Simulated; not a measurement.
## Phonon-limited resistivity of Mg-Sc stack of (100) layers

The plan: relax Mg-Sc stack of (100) layers, check its phonons, and, if the lattice is stable, compute its Eliashberg function and ρ(T).

Program: an electronic-structure code. Level of theory: DFT PBEsol, scalar-relativistic, plane waves, PAW; PAW set soft_1. Results are calculated unless marked as measured.

This is a report of a sequence of runs, with most program output left out.

### 1. The starting structure

The cell holds 2 atoms: 1 Mg and 1 Sc. Cell: a = 3.283 Å, b = 3.283 Å, c = 13.322 Å, α = 90.0°, β = 90.0°, γ = 90.0°. Vacuum lies along c.

### 2. Rough relaxation

The start is far from rest, so a relaxation with loose thresholds does the first part.

input.yaml

```yaml
crystal:
  lattice:
    - [3.28344, 0.0, 0.0]
    - [0.0, 3.28344, 0.0]
    - [0.0, 0.0, 13.32174]
  atoms:
    - { symbol: Mg, position: [0.0, 0.0, 0.41285886] }
    - { symbol: Sc, position: [0.5, 0.5, 0.58714114] }
  periodic: [true, true, false]
kpoints:
  mp_grid: { grid: [6, 6, 1] }
hamiltonian:
  xc: pbesol
  pseudopotentials: { kind: paw, paw: { folder: soft_1 }, xc_functional: pbe }
scf:
  occupations: { method: gaussian, width: 0.1 }
output:
  forces: true
  stress: true
  eigenvalues: true
relax:
  adjacent_minimum: "off"
  f_tol: 0.05
  max_steps: 80
  cell: { stress_2d_tol: 0.02 }
```

Command:

```bash
> dft run input.yaml --threads 4 --pin off --max-ram 12288MiB --backend cpu --events-out ev --progress --plain --runs-dir out
```

The job ended after 9.9 s (4 threads of Arm Neoverse V1, shared host; peak memory 0.53 GiB).

Relaxation path:

```tsv
step	energy less that of the first step (eV)	largest force component (eV/Å)	volume (Å³)
1	0.0000	0.6460	306.65
2	-0.1595	0.0057	294.11
3	-0.1764	0.0788	284.93
4	-0.1859	0.0022	272.52
5	-0.1859	0.0012	273.40
6*	-0.1857	0.0012	273.40
```

Relaxation steps marked * repeat the geometry before them on a plane-wave basis chosen anew for their cell, so energy and pressure can jump there.

Forces are held to the 8 operations that the run works with; a distortion that breaks them can't arise in this run.

```tsv
cell as run	before	after	change
a (Å)	3.283	3.100	-5.6 %
b (Å)	3.283	3.100	-5.6 %
```

The atoms that moved most (Å, along periodic axes as changes of fractional coordinates times the final cell, across vacuum about the mean position):

```tsv
atom	dx	dy	dz	length
Mg1	0.000	0.000	0.090	0.090
Sc2	0.000	0.000	-0.090	0.090
```

Final coordinates:

```xyz
2
Lattice="3.1003 0.0000 0.0000 0.0000 3.1003 0.0000 0.0000 0.0000 28.4435" Properties=species:S:1:pos:R:3
Mg    0.0000    0.0000    5.5898
Sc    1.5502    1.5502    7.7320
```

Numbers from this step:

```
metallic on mesh  : yes
gap on the k-mesh : 0 eV
```

The relaxation ends with a largest force component of 0.0012 eV/Å.

### 3. Relaxing cell and atoms

The structure is brought to rest under this functional.

input.yaml, the sections that differ from step 2:

```yaml
crystal:
  lattice:
    - [3.1003133442, 0.0, 0.0]
    - [0.0, 3.1003133442, 0.0]
    - [0.0, 0.0, 28.4434864415]
  atoms:
    - { symbol: Mg, position: [0.0, 0.0, 0.196521729] }
    - { symbol: Sc, position: [0.5, 0.5, 0.2718364671] }
  periodic: [true, true, false]
kpoints:
  mp_grid: { grid: [10, 10, 1] }
relax:
  adjacent_minimum: "off"
  f_tol: 0.005
  max_steps: 80
  cell: { stress_2d_tol: 0.02 }
# hamiltonian, scf, output: as in step 2
```

Wall time 14 s (4 threads); peak memory 0.55 GiB.

The steps of the relaxation:

```tsv
step	energy less that of the first step (eV)	largest force component (eV/Å)	volume (Å³)
1	0.0000	0.0256	273.40
2	-0.0002	0.0043	273.07
3	-0.0002	0.0023	272.66
4	-0.0002	0.0001	272.08
5	-0.0002	0.0001	272.08
```

The log counts 1 steps on a newly chosen plane-wave basis, not all of them marked here; energy and pressure can jump at such steps.

```tsv
cell as run	before	after	change
a (Å)	3.100	3.093	-0.2 %
b (Å)	3.100	3.093	-0.2 %
```

The relaxed structure:

```
Mg Sc
1.0
     3.09281    0.00000    0.00000
     0.00000    3.09281    0.00000
     0.00000    0.00000   28.44349
Mg Sc
1 1
Direct
  0.00000 0.00000 0.19623
  0.50000 0.50000 0.27212
```

### 4. Relaxing tightly for phonons

Residual forces and stress shift phonon frequencies, so the cell is relaxed again, with tight thresholds and the mesh and smearing of this input.

input.yaml, the sections that differ from step 3:

```yaml
crystal:
  lattice:
    - [3.0928108967, 0.0, 0.0]
    - [0.0, 3.0928108967, 0.0]
    - [0.0, 0.0, 28.4434864415]
  atoms:
    - { symbol: Mg, position: [0.0, 0.0, 0.1962343003] }
    - { symbol: Sc, position: [0.5, 0.5, 0.2721238958] }
  periodic: [true, true, false]
scf:
  occupations: { method: methfessel_paxton, width: 0.2 }
relax:
  adjacent_minimum: "off"
  f_tol: 0.001
  max_steps: 60
  cell: { stress_2d_tol: 0.002 }
# kpoints, hamiltonian, output: as in step 3
```

Elapsed: 15 s, on 4 threads; peak memory 0.54 GiB; 56 s of CPU time.

Little changed from the start: no atom moved by 0.005 Å and no cell edge by 0.1 %.

### 5. Phonons by linear response: q 2×2×1, k 6×6×1

Couplings are defined for a stable lattice alone, so phonons come first.

input.yaml, the sections that differ from step 4:

```yaml
crystal:
  lattice:
    - [3.0907896457, 0.0, 0.0]
    - [0.0, 3.0907896457, 0.0]
    - [0.0, 0.0, 28.4434864415]
  atoms:
    - { symbol: Mg, position: [0.0, 0.0, 0.1961753049] }
    - { symbol: Sc, position: [0.5, 0.5, 0.2721828912] }
  periodic: [true, true, false]
kpoints:
  mp_grid: { grid: [6, 6, 1] }
output:
  eigenvalues: true
phonons:
  method: dfpt
  qmesh: [2, 2, 1]
  temperatures: { t_max: 1000, t_step: 50 }
  qpath:
    path: [[0.0, 0.0, 0.0], [0.0, 0.5, 0.0], [0.5, 0.5, 0.0], [0.0, 0.0, 0.0]]
    npoints: 10
# hamiltonian, scf: as in step 4
# relax: removed
```

Run time: 34 s. Hardware: 4 threads; peak memory 0.85 GiB; 2.1 min of CPU time.

This step gave:

```
zero point energy                                                              : 0.05539 eV/cell
share of imaginary modes in the plain interpolation between solved wavevectors : 0
highest frequency, solved or plainly interpolated                              : 250.6 cm⁻¹
```

Solved on the 2×2×1 mesh alone; all other wavevectors are interpolated. Phonon branches along the path, in cm⁻¹:

```tsv
point	branch 1	branch 2	branch 3	branch 4	branch 5	branch 6
Γ	0	0	0	172	172	207
halfway	24	44	100	150	202	211
X	58	68	116	119	202	251
halfway	85	160	164	187	206	245
M	100	189	217	217	239	239
halfway	66	127	130	199	201	202
Γ	0	0	0	172	172	207
```

Lowest modes at the softest wavevector of the mesh. Modes at q = (0.000, 0.500, 0.000), with each element's share of the kinetic energy:

```tsv
mode	frequency (cm⁻¹)	Mg %	Sc %
1	58.2	0	100
2	68.3	2	98
3	115.7	100	0
4	119.2	21	79
5	201.7	79	21
6	250.6	98	2
```

Displacements in mode 1 (58.2 cm⁻¹), the largest set to 1, in the home cell:
```
Mg1 0.00 0.00 0.00
Sc2 1.00 0.00 0.00
```

Displacements in mode 6 (250.6 cm⁻¹), the largest set to 1, in the home cell:
```
Mg1  0.00  1.00  0.00
Sc2  0.00  0.00 -0.10
```

Among the solved wavevectors the lowest mode, translations apart, is 58.2 cm⁻¹, so these are real on this k mesh.

### 6. Resistivity: q 2×2×1, k 6×6×1, scattering 8×8×1

The cheapest meshes give a first estimate and the cost of a run.

input.yaml, as its differences from that of step 5:

```diff
@@ -25 +25,6 @@
     npoints: 10
+  electrical_resistivity:
+    mesh: [8, 8, 1]
+    temperatures: [20.0, 50.0, 77.0, 100.0, 150.0, 200.0, 300.0, 400.0, 600.0, 800.0]
+  superconductivity: { mesh: [8, 8, 1], eliashberg_equations: false }
+  electron_occupations: "off"
```

It took 44 s on 4 threads; peak memory 1.4 GiB; 2.7 min of CPU time.

This step gave:

| Item | Value |
| --- | --- |
| cell height | 28.44 Å |
| sheet resistance 300K | 1624 Ω/square, mean in the plane |
| resistivity at 300 K | 462 μΩ cm, mean of the axes, of the whole cell with its vacuum |
| coupling constant λ | 1.18 |
| density of states at the Fermi level | 2.04 states/eV a spin and cell |
| log mean phonon energy ħω_log | 6.436 meV |
| transport coupling constant λ_tr | 1.411, 1.411, 0 (xx, yy, zz) |
| Drude plasma energy | 1.933, 1.933, 0 eV (xx, yy, zz), of the whole cell with its vacuum |
| second-moment phonon energy ħω₂ | 11.88 meV |
| coupling λ by branch | 0.585, 0.251, 0.233, 0.0417, 0.0356, 0.034 (branches by rank of frequency) |

Solved on the 2×2×1 mesh alone; all other wavevectors are interpolated. Phonon branches along the path, in cm⁻¹:

```tsv
point	branch 1	branch 2	branch 3	branch 4	branch 5	branch 6
Γ	0	0	0	172	172	207
halfway	24	44	100	150	202	211
X	58	68	116	119	202	251
halfway	85	160	164	187	206	245
M	100	189	217	217	239	239
halfway	66	127	130	199	201	202
Γ	0	0	0	172	172	207
```

The Eliashberg function α²F has structure finer than the step of the table below, so its rows give means over 1 meV, whole bins alone (the curve runs from 0.121 to 30.9 meV). Peaks (meV: height): α²F 9.1: 0.533, 15.4: 0.352, 24.9: 0.707, 29.7: 0.174; α²F tr 10.3: 0.743, 15.2: 0.327, 24.9: 0.826.

Table of Eliashberg function α²F by phonon energy; means over each step:

```tsv
phonon energy (meV)	α²F	α²F tr
1	0.0416	0.0400
2	0.0839	0.0903
3	0.0986	0.140
4	0.0912	0.157
5	0.0970	0.150
6	0.126	0.127
7	0.218	0.169
8	0.377	0.308
9	0.510	0.529
10	0.475	0.703
11	0.405	0.659
12	0.290	0.384
13	0.225	0.268
14	0.281	0.297
15	0.334	0.324
16	0.308	0.284
17	0.207	0.216
18	0.156	0.194
19	0.128	0.190
20	0.114	0.195
21	0.102	0.173
22	0.0830	0.128
23	0.0675	0.103
24	0.0737	0.131
25	0.368	0.433
26	0.171	0.236
27	0.0836	0.120
28	0.0868	0.131
29	0.117	0.170
30	0.117	0.145
```

Of the whole cell with its vacuum, so only the sheet resistance is a property of the layer; the means are those of the plane. Resistivity, by row:

```tsv
T (K)	ρ_xx (μΩ cm)	ρ_yy	ρ_zz	ρ by Ziman's lowest order, mean	ρ by relaxation times, mean	within 2 % of the coarser mesh
20	5.655	5.655	-	13.11	6.322	no
50	43.26	43.26	-	84.18	43.85	no
77	87.46	87.46	-	150.9	87.54	no
100	126.3	126.3	-	202.6	126	no
150	208.3	208.3	-	305.7	206.9	no
200	292.6	292.6	-	405.1	290.3	no
300	462	462	-	607.1	457.4	no
400	636.2	636.2	-	818.6	630.4	no
600	1001	1001	-	1268	992.2	no
800	1383	1383	-	1739	1375	no
```

The cell's resistivity over its height. The sheet resistance, along x by temperature:

```tsv
temperature (K)	sheet resistance, along x (Ω/square)
20	19.9
50	152
77	308
100	444
150	732
200	1029
300	1624
400	2237
600	3518
800	4864
```

Some points of the scattering mesh along the symmetry lines, up to three branches each (those of largest λ), at most 39 rows; the frequencies are those of the scattering step, which can differ from the solved and plainly interpolated ones; single rows converge slowly. Mode couplings:

```tsv
q1	q2	q3	branch	ħω (meV)	λ_q	half width (meV)
0	0.125	0	1	0.97	3.69	0.0222
0	0.125	0	2	2.62	0.157	0.00692
0	0.125	0	3	7.45	0.34	0.121
0	0.375	0	1	5.59	0.244	0.0488
0	0.375	0	2	7.63	0.576	0.215
0	0.375	0	3	14.45	0.274	0.367
0	0.5	0	1	7.22	0.381	0.127
0	0.5	0	2	8.47	1.17	0.539
0	0.5	0	4	14.78	0.573	0.802
0.125	0.5	0	1	9.12	0.71	0.378
0.125	0.5	0	2	12.34	0.209	0.204
0.125	0.5	0	3	16.52	0.128	0.224
0.375	0.5	0	1	11.83	0.289	0.259
0.375	0.5	0	5	28.03	0.0366	0.184
0.375	0.5	0	6	29.81	0.0357	0.203
0.5	0.5	0	1	12.34	0.288	0.281
0.5	0.5	0	5	29.66	0.032	0.181
0.5	0.5	0	6	29.66	0.032	0.181
0.375	0.375	0	1	11.27	0.349	0.284
0.375	0.375	0	3	23.78	0.0497	0.18
0.375	0.375	0	4	25.5	0.0581	0.242
0.125	0.125	0	1	3.86	0.174	0.0166
0.125	0.125	0	2	7.83	0.175	0.0689
0.125	0.125	0	3	7.96	0.418	0.17
```

The Eliashberg function α²F has structure finer than the step of the table below, so its rows give means over 1 meV, whole bins alone (the curve runs from 0.121 to 30.9 meV). Peaks (meV: height): α²F 9.1: 0.533, 15.4: 0.352, 24.9: 0.707, 29.7: 0.174; Mg 24.9: 0.529, 29.7: 0.168; Sc 9.1: 0.484, 15.4: 0.290, 24.9: 0.178.

The Eliashberg function α²F by phonon energy; means over each step:

```tsv
phonon energy (meV)	α²F	Mg	Sc
1	0.0416	0.0140	0.0276
2	0.0839	0.0279	0.0561
3	0.0986	0.0314	0.0672
4	0.0912	0.0268	0.0644
5	0.0970	0.0252	0.0718
6	0.126	0.0261	0.0994
7	0.218	0.0338	0.184
8	0.377	0.0460	0.331
9	0.510	0.0470	0.463
10	0.475	0.0390	0.436
11	0.405	0.0321	0.373
12	0.290	0.0264	0.264
13	0.225	0.0322	0.193
14	0.281	0.0403	0.241
15	0.334	0.0543	0.280
16	0.308	0.0595	0.248
17	0.207	0.0463	0.161
18	0.156	0.0410	0.115
19	0.128	0.0383	0.0899
20	0.114	0.0375	0.0760
21	0.102	0.0433	0.0589
22	0.0830	0.0428	0.0402
23	0.0675	0.0405	0.0270
24	0.0737	0.0457	0.0280
25	0.368	0.258	0.110
26	0.171	0.122	0.0497
27	0.0836	0.0698	0.0138
28	0.0868	0.0795	0.00731
29	0.117	0.111	0.00613
30	0.117	0.114	0.00356
```

λ by element:

```tsv
share in the modes' patterns	λ
Mg	0.2778
Sc	0.9025
```

Largest shares of lambda; single rows converge slowly. Strongest modes:

```tsv
q1	q2	q3	star	branch	ħω (meV)	λ_q	half width (meV)
0	0.125	0	4	1	0.968	3.688	0.02215
0.125	0.25	0	8	3	13.48	0.4668	0.5435
0	0.25	0	4	1	2.949	0.9334	0.05201
0.125	0.375	0	8	1	8.325	0.4527	0.2011
0.125	0.375	0	8	2	11.15	0.3936	0.3135
0.125	-0.5	0	4	1	9.117	0.7105	0.3785
0.25	0.375	0	8	1	9.87	0.3494	0.2181
0	-0.5	0	2	2	8.474	1.172	0.5393
```

300 K. Table of cumulative share of the conductivity, along x by mean free path:

```tsv
mean free path (nm)	cumulative share of the conductivity, along x
0.112	0.00217
0.126	0.00239
0.141	0.00249
0.159	0.00300
0.178	0.00380
0.200	0.00453
0.224	0.00536
0.251	0.0118
0.282	0.0289
0.316	0.0404
0.355	0.0553
0.398	0.0674
0.447	0.0812
0.501	0.101
0.562	0.127
0.631	0.157
0.708	0.211
0.794	0.248
0.891	0.295
1	0.343
1.12	0.417
1.26	0.421
1.41	0.455
1.58	0.583
1.78	0.826
```

Resistivity by mesh:

```tsv
mesh	T (K)	mean rho (μΩ cm)
8x8x1	20	5.655
8x8x1	300	462
8x8x1	800	1383
4x4x1	20	7.384
4x4x1	300	1232
4x4x1	800	2908
```

Harmonic. Thermo, by row:

```tsv
T (K)	F_vib (meV/atom)	S (J/mol-atom/K)	C_V (J/mol-atom/K)
0	27.69	0	0
50	26.56	5.639	8.464
100	21.36	14.42	16.89
150	11.84	22.08	20.64
200	-1.27	28.28	22.33
250	-17.28	33.36	23.2
300	-35.71	37.64	23.7
350	-56.19	41.32	24.01
400	-78.45	44.54	24.22
450	-102.3	47.4	24.36
500	-127.5	49.98	24.46
550	-154.1	52.31	24.54
600	-181.7	54.45	24.6
650	-210.4	56.42	24.65
700	-240.2	58.25	24.68
750	-270.8	59.95	24.71
800	-302.3	61.55	24.74
850	-334.6	63.05	24.76
900	-367.6	64.46	24.77
950	-401.4	65.8	24.79
1000	-435.8	67.07	24.8
```

By its own test the run is not converged in the mesh. λ = 1.18 and 1624 Ω per square at 300 K. The run's own test puts 167 % between its two finest meshes on the component of the resistivity at 300 K that moves most, so it is not converged. By the run's own test λ moves by 32 % between its two finest scattering meshes.

### 7. Coupling and resistivity: q 2×2×1, k 8×8×1, scattering 12×12×1

The next rung changes the k mesh of the density and its response; the scattering mesh, which samples the Fermi surface.

input.yaml, as its differences from that of step 6:

```diff
@@ -10,3 +10,3 @@
 kpoints:
-  mp_grid: { grid: [6, 6, 1] }
+  mp_grid: { grid: [8, 8, 1] }
 hamiltonian:
@@ -26,5 +26,4 @@
   electrical_resistivity:
-    mesh: [8, 8, 1]
+    mesh: [12, 12, 1]
     temperatures: [20.0, 50.0, 77.0, 100.0, 150.0, 200.0, 300.0, 400.0, 600.0, 800.0]
-  superconductivity: { mesh: [8, 8, 1], eliashberg_equations: false }
-  electron_occupations: "off"
+  superconductivity: { mesh: [12, 12, 1] }
```

Run time: 49 s. Hardware: 4 threads; peak memory 0.9 GiB.

The run ended with an error.

The program's message: “electrical resistivity: the mode of lowest frequency at the wavevector [0.0000, 0.1667, 0.0000] is imaginary, -11.21 cm⁻¹ (written negative): every mode at the wavevectors of the force constants' own …”

The run stops because a mode is imaginary on the scattering mesh, where no scattering rate is defined; denser k meshes, other smearings and, between solved wavevectors, finer q meshes show whether the instability is real.

### 8. Results

```json
{
 "run": "PBEsol, q 2×2×1, k 6×6×1, scattering 8×8×1",
 "coupling constant λ": "1.18",
 "log mean phonon energy ħω_log": "6.44 meV",
 "states at the Fermi level": "2.04 states/eV/spin/cell",
 "sheet resistance at 300 K": "1624 Ω per square",
 "change between its two finest scattering meshes": "λ 32 %, resistivity at 300 K 167 %",
 "time of that run": "44 s"
}
```

**Reading.** On the last rung that gave a resistivity at the base settings (q 2×2×1, k 6×6×1, scattering 8×8×1), Mg-Sc stack of (100) layers has λ = 1.2 and a phonon-limited sheet resistance of 1624 Ω per square at 300 K. The coupling constant from the curve is λ = 1.2; modes below 9.10 meV give half. The coupling is strong (λ = 1.2), so phonons raise the electrons' mass at the Fermi surface by about 118 %, if this value holds on finer meshes. A finer rung stopped at an imaginary mode of its scattering step, so the stability of the lattice, and with it these numbers, is not settled. By the run's own test λ moves by 32 % between the two scattering meshes. Values of ρ(T) under 50 K rest on the softest modes, mostly interpolated ones, and are the least sure of the table. The high-temperature form ρ = 2π k_B T λ_tr/(ħ ε₀ ω_p²) gives 456 μΩ cm along x at 300 K, against 462 from the Boltzmann equation. By their share in the modes' patterns, Sc atoms take 76 % of λ. The three lowest branches give 91 % of λ. By the run's own test, which takes the component that moves most, the resistivity at 300 K moves by 167 % between its two finest scattering meshes, so it is not converged. In the run quoted no mode is imaginary at the wavevectors of the 2×2×1 mesh; another run of the session found or stopped at an imaginary mode. Only scattering by harmonic phonons counts; impurities, grain boundaries and thermal expansion are left out. The resistivity belongs to the whole cell, vacuum included; the sheet resistance is the quantity that does not depend on the vacuum. The PAW files were made for PBE; under other functionals the run regenerates their frozen core. The c of the given cell is the typed one; the program laid its own vacuum and ran the layer in a cell 28.4 Å high. The structure was built by hand as an ordered model, and its stability against other phases was not tested.

[Logs are printed without paths, hosts, clocks, repeated set-up lines and the standing remarks that a program may print on its own settings, such as how far it seeks lower states.]

[Hosts, paths, dates, database ids (printed as entryN), source tags and the programs' standing remarks are cut or masked in the printed files.]
